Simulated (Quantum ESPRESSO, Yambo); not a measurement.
# Quasiparticle gap of BiSCl (2H monolayer (Janus)) in Yambo, part 3 of 3

How does a plane-wave GW calculation on BiSCl (2H monolayer (Janus)) run from the first input to the gap?

Quantum ESPRESSO 7.5 and Yambo 5.3.0; PBE and many-body steps on it, plane waves. Known limits of the many-body steps: not at the basis limit; no spin-orbit coupling.

So far. Step 3 (Bands along the symmetry lines): The gap is 2.286 eV, −0.016 eV from the run before at this level. Step 4 (Empty states on the mesh, 9×9×1 mesh, 83 bands): On this mesh the gap is 2.302 eV.

### Step 6. Screening and self-energy, 9×9×1 mesh, 83 bands, screening to 74.8 eV

G0W0 replaces the xc potential by the self-energy, built once from these orbitals. Only a window of levels is corrected, while the sums run over the empty bands that the input names.

This step: G0W0 on PBE, plane waves, norm-conserving pseudopotentials.

gw1.in reads:

```
HF_and_locXC
gw0
dyson
ppa
em1d
rim_cut
rim_w
RandQpts= 3000000
RandGvec= 100 RL
CUTGeo= "slab z"
RandGvecW= 9 RL
EXXRLvcs= 76 Ry
VXCRLvcs= 304 Ry
Chimod= "HARTREE"
% BndsRnXp
 1 | 83 |
%
NGsBlkXp= 5.5 Ry
% LongDrXp
 1 | 1 | 0 |
%
% GbndRnge
 1 | 83 |
%
DysSolver= "n"
ExtendOut
PPAPntXp= 27.21138 eV
% QPkrange
 6 | 6 | 17 | 20 |
 5 | 5 | 17 | 20 |
 3 | 3 | 17 | 20 |
 1 | 1 | 17 | 20 |
%
```

Command:

```bash
OMP_NUM_THREADS=1 mpirun -n 4 yambo -F gw1.in -J gw1 -C gw1 > gw1.log
```

Output:

```text
 Yambo, version 5.3.0

 [02] CORE Variables Setup
 =========================

  [... cell, symmetries and grids as in the set-up ...]

  [02.05] Energies & Occupations
  ==============================

  [X] === General ===
  [X] Electronic Temperature                        :  0.000000  0.000000 [eV K]
  [X] Bosonic    Temperature                        :  0.000000  0.000000 [eV K]
  [X] Finite Temperature mode                       : no
  [X] El. density                                   :  0.17974E+24 [cm-3]
  [X] Fermi Level                                   : -1.765516 [eV]

  [X] === Gaps and Widths ===
  [X] Conduction Band Min                           :  2.301952 [eV]
  [X] Valence Band Max                              :  0.000000 [eV]
  [X] Filled Bands                                  :  18
  [X] Empty Bands                                   :   19   83
  [X] Direct Gap                                    :  2.726958 [eV]
  [X] Direct Gap localized at k                     :  3
  [X] Indirect Gap                                  :  2.301952 [eV]
  [X] Indirect Gap between kpts                     :   6   5
  [X] Last valence band width                       :  0.523476 [eV]
  [X] 1st conduction band width                     :  0.667718 [eV]

 [03] Transferred momenta grid and indexing
 ==========================================

 IBZ Q-points                                      :  12
 BZ  Q-points                                      :   81

 K/Q-points units:
 rlu = crystal or reduced units; cc = cartesian coordinates; iku = interal k-units

 Q [ 1]         [rlu]:  0.000000  0.000000  0.000000
 Q [ 2]         [rlu]:  0.22543E-17  0.11111       0.0000
 Q [ 3]         [rlu]:  0.45087E-17  0.22222       0.0000
 Q [ 4]         [rlu]:  0.67630E-17  0.33333       0.0000
 Q [ 5]         [rlu]:  0.90174E-17  0.44444       0.0000
 Q [ 6]         [rlu]:  0.111111  0.111111  0.000000
 Q [ 7]         [rlu]:  0.111111  0.222222  0.000000
 Q [ 8]         [rlu]:  0.111111  0.333333  0.000000
 Q [ 9]         [rlu]:  0.111111  0.444444  0.000000
 Q [10]         [rlu]:  0.222222  0.222222  0.000000
 Q [11]         [rlu]:  0.222222  0.333333  0.000000
 Q [12]         [rlu]:  0.333333  0.333333  0.000000

 [04] Coloumb potential Random Integration (RIM)
 ===============================================

 Performing RIM of v_slab

  [04.01] RIM initialization
  ==========================

  * Diagonal components only detected *

  8 x (sBL volume)        :  0.018126 [a.u.]
  sBZ random points       :  3000000
  Points outside the sBZ  :  24001124
  RL volume               :  0.183526 [a.u.]
  Integrated volume       :  0.183517 [a.u.]

  [04.02] RIM integrals
  =====================

  Gamma point sphere radius             :  0.025509 [a.u.]
  Points outside the sphere             :  2398760
  [Int_sBZ(q=0) 1/q^2]*(Vol_sBZ)^(-1/3) =:  7.100075
                                 should be <:  7.795600

  Summary of Coulomb integrals for non-metallic bands |Q|[au] RIM/Bare

  Q [1] 0.100000E-4 0.910780 * Q [2] 0.108642 0.848024
  Q [6] 0.188173 0.962431 * Q [3] 0.217283 0.980131
  Q [7] 0.287438 1.000141 * Q [4] 0.325925 1.004063
  Q [10] 0.376345 1.006018 * Q [8] 0.391713 1.006183
  Q [5] 0.434566 1.006178 * Q [11] 0.473557 1.005830
  Q [9] 0.497858 1.005521 * Q [12] 0.564518 1.004657
  Non-periodic chartesian directions : none
  Optical renormalization            :  28.34589 [au]
  Polarizability dimension           : length

 [05] Coloumb potential CutOffslab
 =================================

 Cut directionsZ
 Slab Cutoff:Z
 Symmetry test passed : yes

 [06] Dipoles
 ============

  [06.01] Setup: observables and procedures
  =========================================

  [WARNING] [x,Vnl] slows the Dipoles computation. To neglect it rename the ns.kb_pp file

 [07] Dynamic Dielectric Matrix (PPA)
 ====================================

 [WR./gw1//ndb.pp]---------------------------------------------------------------
  Brillouin Zone Q/K grids (IBZ/BZ)                :   12   81   12   81
  RL vectors                                       :  17855 [WF]
  Coulomb cutoff potential                         : slab z
  Electronic Temperature                           :  0.000000 [K]
  Bosonic    Temperature                           :  0.000000 [K]
  PPA    diel. fun.  energies                      : Perdew, Burke & Ernzerhof(X)+Perdew, Burke & Ernzerhof(C)
  wavefunctions                                    : Perdew, Burke & Ernzerhof(X)+Perdew, Burke & Ernzerhof(C)
  Global Gauge                                     : length
  X matrix size                                    :   329
  X band range                                     :    1   83
  X e/h energy range                               : -1.000000 -1.000000 [eV]
  X Time ordering                                  : R
  X Hxc Kernel                                     : HARTREE
  X Drude frequency                                :  0.000000  0.000000
  X poles                                          :  100.0000 [o/o]
  RL vectors in the sum                            :  17855
  [r,Vnl] included                                 : yes
  Field direction                                  :  0.707107E-5  0.707107E-5   0.00000
  BZ energy Double Grid                            : no
  BZ energy DbGd points                            : 0
  BZ Q point size factor                           : -1.000000
  X Optical Averaged directions                    : none

 [08] Local Exchange-Correlation + Non-Local Fock
 ================================================

 [VXC] Plane waves :  121123
 [EXS] Plane waves :  15169

 QP @ state[ 1 ] K range:  1  1
 QP @ state[ 1 ] b range:  17  20
 QP @ state[ 2 ] K range:  3  3
 QP @ state[ 2 ] b range:  17  20
 QP @ state[ 3 ] K range:   5   6
 QP @ state[ 3 ] b range:  17  20

 [xc] Functional : Perdew, Burke & Ernzerhof(X)+Perdew, Burke & Ernzerhof(C)
 [xc] LIBXC used to calculate xc functional
  PP Number of Atomic Species                      :  3
  NLCC RL compoments                               :  121123
  PP Number of Atomic Species                      :  3
  NLCC RL compoments                               :  121123

 [xc] E_xc :  -22.12250 [Ha]
      E_xc :  -44.24501 [Ry]

  Local XC kind (lXC) : Perdew, Burke & Ernzerhof(X)+Perdew, Burke & Ernzerhof(C)
  Non-Local XC kind (nlXC) : Hartree-Fock

  Corrections @ K [1] :  [eV]
 <17|nlXC|17> = -16.35291  0.53335E-17 <17|lXC|17> = -13.47087 -0.94408E-16
 <18|nlXC|18> = -15.01503  0.42388E-18 <18|lXC|18> = -12.48465  0.000000
 <19|nlXC|19> = -7.884866 -0.90277E-18 <19|lXC|19> = -11.40855 -0.23602E-16
 <20|nlXC|20> = -8.322555 -0.15040E-17 <20|lXC|20> = -12.31409 -0.94408E-16

  Corrections @ K [3] :  [eV]
 <17|nlXC|17> = -16.93363 -0.13378E-16 <17|lXC|17> = -13.63373 -0.37763E-15
 <18|nlXC|18> = -15.82993 -0.31784E-17 <18|lXC|18> = -13.39021  0.28323E-15
 <19|nlXC|19> = -7.957340 -0.30391E-18 <19|lXC|19> = -11.41477  0.94408E-16
 <20|nlXC|20> = -8.285996 -0.70340E-18 <20|lXC|20> = -12.33308  0.000000

  Corrections @ K [5] :  [eV]
 <17|nlXC|17> = -17.09120  0.40165E-17 <17|lXC|17> = -13.58296  0.18882E-15
 <18|nlXC|18> = -16.19781 -0.16569E-18 <18|lXC|18> = -13.09638  0.94408E-16
 <19|nlXC|19> = -7.921661  0.71487E-18 <19|lXC|19> = -11.22073 -0.47204E-16
 <20|nlXC|20> = -7.714201 -0.33530E-18 <20|lXC|20> = -11.71416 -0.94408E-16

  Corrections @ K [6] :  [eV]
 <17|nlXC|17> = -16.99711  0.58944E-17 <17|lXC|17> = -13.63484 -0.94408E-16
 <18|nlXC|18> = -16.00989  0.28905E-17 <18|lXC|18> = -13.58825  0.70806E-16
 <19|nlXC|19> = -7.909868 -0.12078E-17 <19|lXC|19> = -11.53614  0.000000
 <20|nlXC|20> = -8.385369 -0.13785E-17 <20|lXC|20> = -12.24968  0.000000

 [09] Dyson equation: Newton solver
 ==================================

  [09.01] RIM-W interpolation
  ===========================

  [WARNING] RIM-W works only for 2D semiconductors with slab cutoff
  Found compatible q grid: 2D
  q_min[ 1 ]:  0.11111      0.22022E-11   0.0000     [rlu]
   0.111111  0.055556  0.000000 [iku]
  q_min[ 2 ]:  0.22543E-17  0.11111       0.0000     [rlu]
   0.22543E-17  0.11111       0.0000     [iku]
  G-vectors :   9
  G-vectors loaded:   59
  Number of interpolated frequencies:  2

  Evaluating coefficients q = 0
  Evaluating coefficients q = 0

  [09.02] RIM-W integrals
  =======================

  8 x (sBL volume)        :  0.018126 [a.u.]
  sBZ random points       :  3000000
  Points outside the sBZ  :  24001124
  RL volume               :  0.183526 [a.u.]
  Integrated volume       :  0.183517 [a.u.]

  [09.03] RIM integrals
  =====================

  Comparison between head Wc = W - v averages: < Wc > [au] RIM-W/RIM

   < -Wc [Q = 1] > 0.167593E-1 0.164479E-4 * < -Wc [Q = 2] > 0.004562 0.004485
   < -Wc [Q = 3] > 0.001130 0.001120 * < -Wc [Q = 4] > 0.434962E-3 0.431959E-3
   < -Wc [Q = 5] > 0.208630E-3 0.207626E-3 * < -Wc [Q = 6] > 0.001551 0.001535
   < -Wc [Q = 7] > 0.591711E-3 0.587494E-3 * < -Wc [Q = 8] > 0.274294E-3 0.272962E-3
   < -Wc [Q = 9] > 0.145245E-3 0.144726E-3 * < -Wc [Q = 10] > 0.304804E-3 0.303375E-3
   < -Wc [Q = 11] > 0.167501E-3 0.166971E-3 * < -Wc [Q = 12] > 0.103569E-3 0.103330E-3

  Comparison between head Wc = W - v averages: < Wc > [au] RIM-W/RIM

   < -Wc [G = 1,G`=0] > 0.167593E-1 0.164479E-4 * < -Wc [G = 2,G`=0] >-0.727386E-3  0.00000
   < -Wc [G = 3,G`=0] >-0.727374E-3  0.00000 * < -Wc [G = 4,G`=0] >-0.115487E-4  0.00000
   < -Wc [G = 5,G`=0] >-0.115500E-4  0.00000 * < -Wc [G = 6,G`=0] > 0.657460E-4  0.00000
   < -Wc [G = 7,G`=0] > 0.657495E-4  0.00000 * < -Wc [G = 8,G`=0] >-0.556719E-5  0.00000
   < -Wc [G = 9,G`=0] >-0.556749E-5  0.00000

 [10] G0W0 (W PPA)
 =================

 [  GW  ] Bands range     :    1   83
 [GW/PPA] G damping       :  0.100000 [eV]

 QP @ state[ 1 ] K range:  1  1
 QP @ state[ 1 ] b range:  17  20
 QP @ state[ 2 ] K range:  3  3
 QP @ state[ 2 ] b range:  17  20
 QP @ state[ 3 ] K range:   5   6
 QP @ state[ 3 ] b range:  17  20

  Sc/G bands                                       :    1   83
  Sc/G damping                                     :  0.100000 ev
  Sc bands terminator                              : no
  Sx RL components                                 :  15169

  QP @ state[ 1 ] K range                          :  1  1
  QP @ state[ 1 ] b range                          :  17  20
  QP @ state[ 2 ] K range                          :  3  3
  QP @ state[ 2 ] b range                          :  17  20
  QP @ state[ 3 ] K range                          :   5   6
  QP @ state[ 3 ] b range                          :  17  20
  GF energies kind                                 : Perdew, Burke & Ernzerhof(X)+Perdew, Burke & Ernzerhof(C)
  GF WF`s kind                                     : Perdew, Burke & Ernzerhof(X)+Perdew, Burke & Ernzerhof(C)
  Xs energies kind                                 : Perdew, Burke & Ernzerhof(X)+Perdew, Burke & Ernzerhof(C)
  Xs WF`s kind                                     : Perdew, Burke & Ernzerhof(X)+Perdew, Burke & Ernzerhof(C)

 [14] Game Over & Game summary
```

Hardware: 4 MPI ranks of Arm Neoverse V2, shared host.

Numbers from this step:

| Property | Result |
| --- | --- |
| G0W0 gap on the mesh | 3.593 eV |
| starting gap on the mesh | 2.302 eV |
| k of the valence top | 0.1111, 0.1111, 0 |
| k of the conduction bottom | 0, 0.4444, 0 |
| least direct G0W0 gap on the computed points | 4.106 eV |
| Z at the valence top | 0.7671 |
| Z at the conduction bottom | 0.7974 |

The gap on the mesh goes from 2.30 eV to 3.59 eV, a correction of +1.29 eV.

Limits: finite bands, cutoff and mesh; no spin-orbit coupling. v1 is the top filled band, c1 the lowest empty one. Levels before and after the correction, in eV, zero at the valence-band top of each column:

|  | conduction bottom | valence top |
| --- | --- | --- |
| Kohn-Sham | 2.30 | 0.00 |
| G0W0 | 3.59 | 0.00 |

|  | level | energy (eV) |
| --- | --- | --- |
| Kohn-Sham | (0 0.444 0) v2 | -0.947 |
| Kohn-Sham | (0 0.444 0) v1 | -0.523 |
| Kohn-Sham | (0 0.444 0) c1 | 2.302 |
| Kohn-Sham | (0 0.444 0) c2 | 4.000 |
| Kohn-Sham | (0.111 0.111 0) v2 | -0.789 |
| Kohn-Sham | (0.111 0.111 0) v1 | 0.000 |
| Kohn-Sham | (0.111 0.111 0) c1 | 2.916 |
| Kohn-Sham | (0.111 0.111 0) c2 | 3.420 |
| G0W0 | (0 0.444 0) v2 | -1.184 |
| G0W0 | (0 0.444 0) v1 | -0.679 |
| G0W0 | (0 0.444 0) c1 | 3.593 |
| G0W0 | (0 0.444 0) c2 | 5.553 |
| G0W0 | (0.111 0.111 0) v2 | -0.957 |
| G0W0 | (0.111 0.111 0) v1 | 0.000 |
| G0W0 | (0.111 0.111 0) c1 | 4.328 |
| G0W0 | (0.111 0.111 0) c2 | 4.972 |

### Step 7. Where the time went

Times are wall times on the hardware named with each run, good to a factor of about two.

| step | time | memory (GiB) |
| --- | --- | --- |
| ground state | 23 s | 0.67 |
| bands along the symmetry lines | 14 s | 0.49 |
| empty states on the mesh | 38 s | 0.79 |

### Step 8. What came out

| Quantity | Value |
| --- | --- |
| PBE gap | 2.29 eV, indirect |
| G0W0 gap on the mesh | 3.59 eV |
| GW settings | 9×9×1 mesh, 83 bands, screening to 74.8 eV, Godby-Needs plasmon pole |
| known limits | not at the basis limit; no spin-orbit coupling |

**Reading.** G0W0 moves the gap on the mesh from 2.30 eV to 3.59 eV (+1.29 eV), with Z of 0.77 and 0.80 at the edges. The dearest step here is «screening and self-energy». Bands and cutoff are finite, so the gap is not at the basis limit. The miss can reach some tenths of an eV and take either sign; the mesh is an error of its own. Where an edge is built on 6p states of lead, bismuth or thallium, scalar-relativistic gaps usually stand too wide, by a few tenths to over one eV. The many-body steps are scalar-relativistic: spin-orbit coupling is not in them.

[Paths, hosts, dates, memory and timing lines, banners, echoed tables and standing remarks are left out of the program output.]

[Logs are printed without paths, hosts, clocks, repeated set-up lines and the standing remarks that a program may print on its own settings, such as how far it seeks lower states.]

[Runs of the session that timed out or met a known fault of the program may be left out.]

[Hosts, paths, dates, database ids (printed as entryN), source tags and the programs' standing remarks are cut or masked in the printed files.]
